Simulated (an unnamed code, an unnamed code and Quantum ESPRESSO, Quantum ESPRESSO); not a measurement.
# Fe: Hubbard U from linear response

Wanted: U for Fe in Fe without fitting to experiment, with its cost and its spread between recipes.

Method: functionals named at each step; plane waves, collinear spin, no spin–orbit coupling, in the unnamed code and Quantum ESPRESSO 7.5.

This account leaves out most program logs.

The database entry behind the starting cell differs from later determinations by our own check (an axis about 0.7 % long against later determinations), so it need not match the best structure at ambient conditions.

### Step 1. Starting point

Symmetry: Im-3m, No. 229, cubic system. Conventional cell: a = 2.886 Å, b = 2.886 Å, c = 2.886 Å, α = 90.00°, β = 90.00°, γ = 90.00°. Fe has 8 Fe at 2.50 Å nearest.

### Step 2. The reference order

The response depends on the magnetic state, so a state is chosen first.

3 starts were run under PBE, Quantum ESPRESSO with GBRV potentials; the lowest per atom is taken, and its run is shown. Energies are taken at zero occupation width.

Contents of pw.in:

```
&control
  calculation = 'scf'
  prefix = 'pw'
  outdir = './tmp/'
  pseudo_dir = './pseudo/'
  verbosity = 'low'
/
&system
  ibrav = 0
  nat = 1
  ntyp = 1
  ecutwfc = 45
  ecutrho = 360
  nbnd = 17
  occupations = 'smearing'
  smearing = 'fd'
  degauss = 0.00734986
  nspin = 2
  starting_magnetization(1) = 0.1750
/
&electrons
  conv_thr = 2.5e-09
  electron_maxstep = 120
  mixing_beta = 0.3
  mixing_mode = 'plain'
/
ATOMIC_SPECIES
  Fe 55.8450 Fe.upf
CELL_PARAMETERS angstrom
  -1.44300000 1.44300000 1.44300000
  1.44300000 -1.44300000 1.44300000
  1.44300000 1.44300000 -1.44300000
ATOMIC_POSITIONS crystal
  Fe 0.00000000 0.00000000 0.00000000
K_POINTS automatic
  18 18 18 0 0 0
```

Run with:

```sh
$ OMP_NUM_THREADS=1 mpirun -n 4 pw.x -nk 4 -in pw.in > pw.out
```

```csv
start,atoms,final state,energy (meV an atom)
parallel +,1,ferromagnetic,0.0
"compensated q=(1/2,1/2,1/2) +−",2,antiferromagnetic,483.9
"compensated q=(0,0,1/2) +−",2,antiferromagnetic,230.4
```

Spin moment in the sphere by atom:

```csv
atom,spin moment in the sphere (μB)
Fe1,2.42
```

### Step 3. Reference state for the response (PBE, q = 0 alone, QE, GBRV)

The response needs a tightly converged ground state with the Hubbard machinery on and a vanishing or chosen U.

The potential files are GBRV's for PBE; pw.x takes the functional from them.

Edit pw.in of step 2 so:

```diff
@@ -18,6 +18,6 @@
   nspin = 2
-  starting_magnetization(1) = 0.1750
+  starting_magnetization(1) = 0.1688
 /
 &electrons
-  conv_thr = 2.5e-09
+  conv_thr = 2.5e-12
   electron_maxstep = 120
@@ -35,2 +35,4 @@
 K_POINTS automatic
-  18 18 18 0 0 0
+  12 12 12 0 0 0
+HUBBARD {ortho-atomic}
+U Fe-3d 1e-08
```

Read from the output:

```yaml
magnetization: 2.35 μB
final_state: ferromagnetic
largest_moment: 2.416 μB
```

### Step 4. PBE, q = 0 alone, QE, GBRV

The cheapest recipe shifts the site in the one cell. hp.x does this by perturbation theory on a saved ground state with a vanishing U.

Contents of hp.in:

```
&inputhp
  prefix = 'pw'
  outdir = './tmp/'
  nq1 = 1, nq2 = 1, nq3 = 1
  conv_thr_chi = 1.0e-06
  iverbosity = 2
/
```

Run with:

```sh
$ OMP_NUM_THREADS=1 mpirun -n 4 hp.x -nk 4 -in hp.in > hp.out
```

Site by site:

```
               site  electrons  χ₀ (1/eV)  χ (1/eV)  U (eV)
Fe (site 1 of hp.x)      6.352    -0.2129   -0.1015    5.15
```

For Fe the on-site elements alone give 1/χ₀ − 1/χ = 5.15 eV, and the program reports 5.15 eV from the full matrices.

Hubbard_parameters.dat:

```text
=-------------------------------------------------------------------------------=

                                 Hubbard U parameters:

       site n.  type  label  spin  new_type  new_label  manifold  Hubbard U (eV)
         1        1   Fe       1      1         Fe         3d       5.1520

  =-------------------------------------------------------------------------------=

          chi0 matrix :
   -0.212921

          chi matrix :
   -0.101537

        chi0^{-1} matrix :
   -4.696584

        chi^{-1} matrix :
   -9.848589

         Hubbard matrix :
    5.152005
```

U on Fe is 5.15 eV. All images of the site are shifted together here, so the value is not converged.

The response is measured on a state that is ferromagnetic, 2.4 μB.

### Step 5. SCF at the computed U (PBE+U (5.15 eV, computed), QE, GBRV)

A last run at the computed value shows what it does to the state.

Edit pw.in of step 3 so:

```diff
@@ -21,3 +21,3 @@
 &electrons
-  conv_thr = 2.5e-12
+  conv_thr = 2.5e-09
   electron_maxstep = 120
@@ -37,2 +37,2 @@
 HUBBARD {ortho-atomic}
-U Fe-3d 1e-08
+U Fe-3d 5.15
```

Run with:

```sh
$ OMP_NUM_THREADS=1 mpirun -n 4 pw.x -nk 4 -in pw.in > pw.out
```

This step gave:

```yaml
magnetization: 2.93 μB
final_state: ferromagnetic
largest_moment: 3.107 μB
```

### Step 6. Reference state for the response (PBE, q-mesh 3×3×3, QE, GBRV)

Edit pw.in of step 5 so:

```diff
@@ -21,3 +21,3 @@
 &electrons
-  conv_thr = 2.5e-09
+  conv_thr = 2.5e-12
   electron_maxstep = 120
@@ -37,2 +37,2 @@
 HUBBARD {ortho-atomic}
-U Fe-3d 5.15
+U Fe-3d 1e-08
```

This step gave:

```yaml
magnetization: 2.35 μB
final_state: ferromagnetic
largest_moment: 2.416 μB
```

### Step 7. PBE, q-mesh 3×3×3, QE, GBRV

A mesh of wavevectors stands for a supercell in which the shifted site is farther from its images. hp.x does this by perturbation theory on a saved ground state with a vanishing U.

Contents of hp.in:

```
&inputhp
  prefix = 'pw'
  outdir = './tmp/'
  nq1 = 3, nq2 = 3, nq3 = 3
  conv_thr_chi = 1.0e-06
  iverbosity = 2
/
```

Run with:

```sh
$ OMP_NUM_THREADS=1 mpirun -n 4 hp.x -nk 4 -in hp.in > hp.out
```

Bare and screened response, and U:

| site | electrons | χ₀ (1/eV) | χ (1/eV) | U (eV) |
| --- | --- | --- | --- | --- |
| Fe (site 1 of hp.x) | 6.352 | -1.109 | -0.1310 | 6.70 |

For Fe the on-site elements alone give 1/χ₀ − 1/χ = 6.73 eV, and the program reports 6.70 eV from the full matrices.

U on Fe is 6.70 eV here against 5.15 eV (+30 %) in the run that differs in the way the response is sampled alone (PBE, q = 0 alone, QE, GBRV).

The response is measured on a state that is ferromagnetic, 2.4 μB.

### Step 8. SCF at the computed U (PBE+U (6.7 eV, computed), QE, GBRV)

Edit pw.in of step 6 so:

```diff
@@ -21,3 +21,3 @@
 &electrons
-  conv_thr = 2.5e-12
+  conv_thr = 2.5e-09
   electron_maxstep = 120
@@ -37,2 +37,2 @@
 HUBBARD {ortho-atomic}
-U Fe-3d 1e-08
+U Fe-3d 6.7
```

Run with:

```sh
$ OMP_NUM_THREADS=1 mpirun -n 4 pw.x -nk 4 -in pw.in > pw.out
```

Numbers from this step:

| Quantity | Value |
| --- | --- |
| magnetization | 3.14 μB |
| final state | ferromagnetic |
| largest moment | 3.301 μB |

### Step 9. PBE, q-mesh 3×3×3, QE, PseudoDojo

Another set of potentials brings other atomic orbitals, on which U is defined. hp.x does this by perturbation theory on a saved ground state with a vanishing U. Its pw.x runs are not shown.

The potential files are PseudoDojo's for PBE; pw.x takes the functional from them.

hp.in is that of step 7.

Run with:

```sh
$ OMP_NUM_THREADS=1 mpirun -n 4 hp.x -nk 4 -in hp.in > hp.out
```

Bare and screened response, and U:

| site | electrons | χ₀ (1/eV) | χ (1/eV) | U (eV) |
| --- | --- | --- | --- | --- |
| Fe (site 1 of hp.x) | 6.824 | -1.110 | -0.1979 | 4.16 |

For Fe the on-site elements alone give 1/χ₀ − 1/χ = 4.15 eV, and the program reports 4.16 eV from the full matrices.

Hubbard_parameters.dat:

```text
=-------------------------------------------------------------------------------=

                                 Hubbard U parameters:

       site n.  type  label  spin  new_type  new_label  manifold  Hubbard U (eV)
         1        1   Fe       1      1         Fe         3d       4.1610

  =-------------------------------------------------------------------------------=

          chi0 matrix :
   -1.109816    0.058805    0.058805    0.058805    0.022427    0.028001    0.058805    0.028001
    0.022427    0.058805    0.022427    0.028001    0.022427    0.058805    0.028001    0.028001
    0.028001    0.028001    0.058805    0.028001    0.022427    0.028001    0.028001    0.028001
    0.022427    0.028001    0.058805

    0.058805   -1.109816    0.058805    0.028001    0.058805    0.022427    0.022427    0.058805
    0.028001    0.028001    0.058805    0.022427    0.028001    0.022427    0.058805    0.028001
    0.028001    0.028001    0.022427    0.058805    0.028001    0.028001    0.028001    0.028001
    0.058805    0.022427    0.028001

    0.058805    0.058805   -1.109816    0.022427    0.028001    0.058805    0.028001    0.022427
    0.058805    0.022427    0.028001    0.058805    0.058805    0.028001    0.022427    0.028001
    0.028001    0.028001    0.028001    0.022427    0.058805    0.028001    0.028001    0.028001
    0.028001    0.058805    0.022427

    0.058805    0.028001    0.022427   -1.109816    0.058805    0.058805    0.058805    0.022427
    0.028001    0.028001    0.028001    0.028001    0.058805    0.022427    0.028001    0.022427
    0.058805    0.028001    0.022427    0.028001    0.058805    0.058805    0.028001    0.022427
    0.028001    0.028001    0.028001

    0.022427    0.058805    0.028001    0.058805   -1.109816    0.058805    0.028001    0.058805
    0.022427    0.028001    0.028001    0.028001    0.028001    0.058805    0.022427    0.028001
    0.022427    0.058805    0.058805    0.022427    0.028001    0.022427    0.058805    0.028001
    0.028001    0.028001    0.028001

    0.028001    0.022427    0.058805    0.058805    0.058805   -1.109816    0.022427    0.028001
    0.058805    0.028001    0.028001    0.028001    0.022427    0.028001    0.058805    0.058805
    0.028001    0.022427    0.028001    0.058805    0.022427    0.028001    0.022427    0.058805
    0.028001    0.028001    0.028001

    0.058805    0.022427    0.028001    0.058805    0.028001    0.022427   -1.109816    0.058805
    0.058805    0.022427    0.058805    0.028001    0.028001    0.028001    0.028001    0.058805
    0.022427    0.028001    0.028001    0.028001    0.028001    0.022427    0.028001    0.058805
    0.058805    0.028001    0.022427

    0.028001    0.058805    0.022427    0.022427    0.058805    0.028001    0.058805   -1.109816
    0.058805    0.028001    0.022427    0.058805    0.028001    0.028001    0.028001    0.028001
    0.058805    0.022427    0.028001    0.028001    0.028001    0.058805    0.022427    0.028001
    0.022427    0.058805    0.028001

    0.022427    0.028001    0.058805    0.028001    0.022427    0.058805    0.058805    0.058805
   -1.109816    0.058805    0.028001    0.022427    0.028001    0.028001    0.028001    0.022427
    0.028001    0.058805    0.028001    0.028001    0.028001    0.028001    0.058805    0.022427
    0.028001    0.022427    0.058805

    0.058805    0.028001    0.022427    0.028001    0.028001    0.028001    0.022427    0.028001
    0.058805   -1.109816    0.058805    0.058805    0.058805    0.022427    0.028001    0.058805
    0.028001    0.022427    0.058805    0.022427    0.028001    0.022427    0.058805    0.028001
    0.028001    0.028001    0.028001

    0.022427    0.058805    0.028001    0.028001    0.028001    0.028001    0.058805    0.022427
    0.028001    0.058805   -1.109816    0.058805    0.028001    0.058805    0.022427    0.022427
    0.058805    0.028001    0.028001    0.058805    0.022427    0.028001    0.022427    0.058805
    0.028001    0.028001    0.028001

    0.028001    0.022427    0.058805    0.028001    0.028001    0.028001    0.028001    0.058805
    0.022427    0.058805    0.058805   -1.109816    0.022427    0.028001    0.058805    0.028001
    0.022427    0.058805    0.022427    0.028001    0.058805    0.058805    0.028001    0.022427
    0.028001    0.028001    0.028001
```

U on Fe is 4.16 eV here against 6.70 eV (-38 %) in the run that differs in the potentials alone (PBE, q-mesh 3×3×3, QE, GBRV). The cutoffs differ too.

The response is measured on a state that is ferromagnetic, 2.5 μB.

### Step 10. PBE, q-mesh 3×3×3, PseudoDojo in the unnamed code

The unnamed code repeats the response with the same kind of projectors, on PseudoDojo potentials.

Contents of input.yaml:

```yaml
crystal:
  lattice:
    - [-1.443, 1.443, 1.443]
    - [1.443, -1.443, 1.443]
    - [1.443, 1.443, -1.443]
  atoms:
    - { symbol: Fe, position: [0.0, 0.0, 0.0], spin: 2.7 }
magnetization:
  spin_polarized: true
kpoints:
  mp_grid: { grid: [12, 12, 12] }
hamiltonian:
  xc: pbe
  hubbard:
    sites: [{ species: Fe, l: d, u_eff: linear-response }]
    projectors: ortho-atomic
    lr: { qmesh: [3, 3, 3] }
  pseudopotentials: { kind: nc, accuracy: standard }
scf:
  occupations: { method: fermi_dirac, width: 0.1 }
output:
  eigenvalues: true
basis:
  ecutwfc: 1115.67
```

Run with:

```sh
$ dft run input.yaml --threads 4 --pin off --max-ram 8192MiB --backend cpu --events-out ev --progress --plain --runs-dir out
```

It took 22 s on 4 threads; peak memory 1.2 GiB; 80 s of CPU time.

Site by site:

```csv
site,electrons,χ₀ (1/eV),χ (1/eV),U (eV)
Fe1,6.824,-1.110,-0.1979,4.26
```

For Fe1 the on-site elements alone give 1/χ₀ − 1/χ = 4.15 eV, the inverses of the full matrices 4.16 eV, and the program reports 4.26 eV, after an interpolation towards a dense mesh that it makes on unshifted meshes and on single cells of several shells. The state, moments and gap printed next belong to the closing SCF at this U.

Read from the output:

```yaml
magnetization: 2.818 μB
final_state: ferromagnetic
largest_moment: 2.943 μB
```

U on Fe is 4.26 eV here against 4.16 eV (+2 %) in the run that differs in the program alone (PBE, q-mesh 3×3×3, QE, PseudoDojo). Only one of the two values carries the program's interpolation, which is part of the difference.

### Step 11. PBE, q-mesh 3×3×3, atomic projectors, QE, GBRV

The orbitals on which electrons are counted define U, so another set of projectors gives another number. hp.x does this by perturbation theory on a saved ground state with a vanishing U. Its pw.x runs are not shown.

The potential files are GBRV's for PBE; pw.x takes the functional from them.

hp.in is that of step 9.

Run with:

```sh
$ OMP_NUM_THREADS=1 mpirun -n 4 hp.x -nk 4 -in hp.in > hp.out
```

The response of each shell:

| site | electrons | χ₀ (1/eV) | χ (1/eV) | U (eV) |
| --- | --- | --- | --- | --- |
| Fe (site 1 of hp.x) | 6.769 | -1.099 | -0.1641 | 5.18 |

For Fe the on-site elements alone give 1/χ₀ − 1/χ = 5.18 eV, and the program reports 5.18 eV from the full matrices.

Hubbard_parameters.dat:

```text
=-------------------------------------------------------------------------------=

                                 Hubbard U parameters:

       site n.  type  label  spin  new_type  new_label  manifold  Hubbard U (eV)
         1        1   Fe       1      1         Fe         3d       5.1834

  =-------------------------------------------------------------------------------=

          chi0 matrix :
   -1.099271    0.062028    0.062028    0.062028    0.016783    0.026095    0.062028    0.026095
    0.016783    0.062028    0.016783    0.026095    0.016783    0.062028    0.026095    0.026095
    0.026095    0.026095    0.062028    0.026095    0.016783    0.026095    0.026095    0.026095
    0.016783    0.026095    0.062028

    0.062028   -1.099271    0.062028    0.026095    0.062028    0.016783    0.016783    0.062028
    0.026095    0.026095    0.062028    0.016783    0.026095    0.016783    0.062028    0.026095
    0.026095    0.026095    0.016783    0.062028    0.026095    0.026095    0.026095    0.026095
    0.062028    0.016783    0.026095

    0.062028    0.062028   -1.099271    0.016783    0.026095    0.062028    0.026095    0.016783
    0.062028    0.016783    0.026095    0.062028    0.062028    0.026095    0.016783    0.026095
    0.026095    0.026095    0.026095    0.016783    0.062028    0.026095    0.026095    0.026095
    0.026095    0.062028    0.016783

    0.062028    0.026095    0.016783   -1.099271    0.062028    0.062028    0.062028    0.016783
    0.026095    0.026095    0.026095    0.026095    0.062028    0.016783    0.026095    0.016783
    0.062028    0.026095    0.016783    0.026095    0.062028    0.062028    0.026095    0.016783
    0.026095    0.026095    0.026095

    0.016783    0.062028    0.026095    0.062028   -1.099271    0.062028    0.026095    0.062028
    0.016783    0.026095    0.026095    0.026095    0.026095    0.062028    0.016783    0.026095
    0.016783    0.062028    0.062028    0.016783    0.026095    0.016783    0.062028    0.026095
    0.026095    0.026095    0.026095

    0.026095    0.016783    0.062028    0.062028    0.062028   -1.099271    0.016783    0.026095
    0.062028    0.026095    0.026095    0.026095    0.016783    0.026095    0.062028    0.062028
    0.026095    0.016783    0.026095    0.062028    0.016783    0.026095    0.016783    0.062028
    0.026095    0.026095    0.026095

    0.062028    0.016783    0.026095    0.062028    0.026095    0.016783   -1.099271    0.062028
    0.062028    0.016783    0.062028    0.026095    0.026095    0.026095    0.026095    0.062028
    0.016783    0.026095    0.026095    0.026095    0.026095    0.016783    0.026095    0.062028
    0.062028    0.026095    0.016783

    0.026095    0.062028    0.016783    0.016783    0.062028    0.026095    0.062028   -1.099271
    0.062028    0.026095    0.016783    0.062028    0.026095    0.026095    0.026095    0.026095
    0.062028    0.016783    0.026095    0.026095    0.026095    0.062028    0.016783    0.026095
    0.016783    0.062028    0.026095

    0.016783    0.026095    0.062028    0.026095    0.016783    0.062028    0.062028    0.062028
   -1.099271    0.062028    0.026095    0.016783    0.026095    0.026095    0.026095    0.016783
    0.026095    0.062028    0.026095    0.026095    0.026095    0.026095    0.062028    0.016783
    0.026095    0.016783    0.062028

    0.062028    0.026095    0.016783    0.026095    0.026095    0.026095    0.016783    0.026095
    0.062028   -1.099271    0.062028    0.062028    0.062028    0.016783    0.026095    0.062028
    0.026095    0.016783    0.062028    0.016783    0.026095    0.016783    0.062028    0.026095
    0.026095    0.026095    0.026095

    0.016783    0.062028    0.026095    0.026095    0.026095    0.026095    0.062028    0.016783
    0.026095    0.062028   -1.099271    0.062028    0.026095    0.062028    0.016783    0.016783
    0.062028    0.026095    0.026095    0.062028    0.016783    0.026095    0.016783    0.062028
    0.026095    0.026095    0.026095

    0.026095    0.016783    0.062028    0.026095    0.026095    0.026095    0.026095    0.062028
    0.016783    0.062028    0.062028   -1.099271    0.016783    0.026095    0.062028    0.026095
    0.016783    0.062028    0.016783    0.026095    0.062028    0.062028    0.026095    0.016783
    0.026095    0.026095    0.026095
```

U on Fe is 5.18 eV here against 6.70 eV (-23 %) in the run that differs in the projectors alone (PBE, q-mesh 3×3×3, QE, GBRV).

The response is measured on a state that is ferromagnetic, 2.4 μB.

(Continued in part 2 of 3.)

[Logs and program files are shortened in this print: banners, set-up blocks, solver, clock and traceback lines can be left out without a mark of their own.]

[Logs are printed without paths, hosts, clocks, repeated set-up lines and the standing remarks that a program may print on its own settings, such as how far it seeks lower states.]

[Hosts, paths, dates, database ids (printed as entryN), source tags and the programs' standing remarks are cut or masked in the printed files.]

[Where a cell is said to come from a database of computed structures, the database is the Materials Project.]
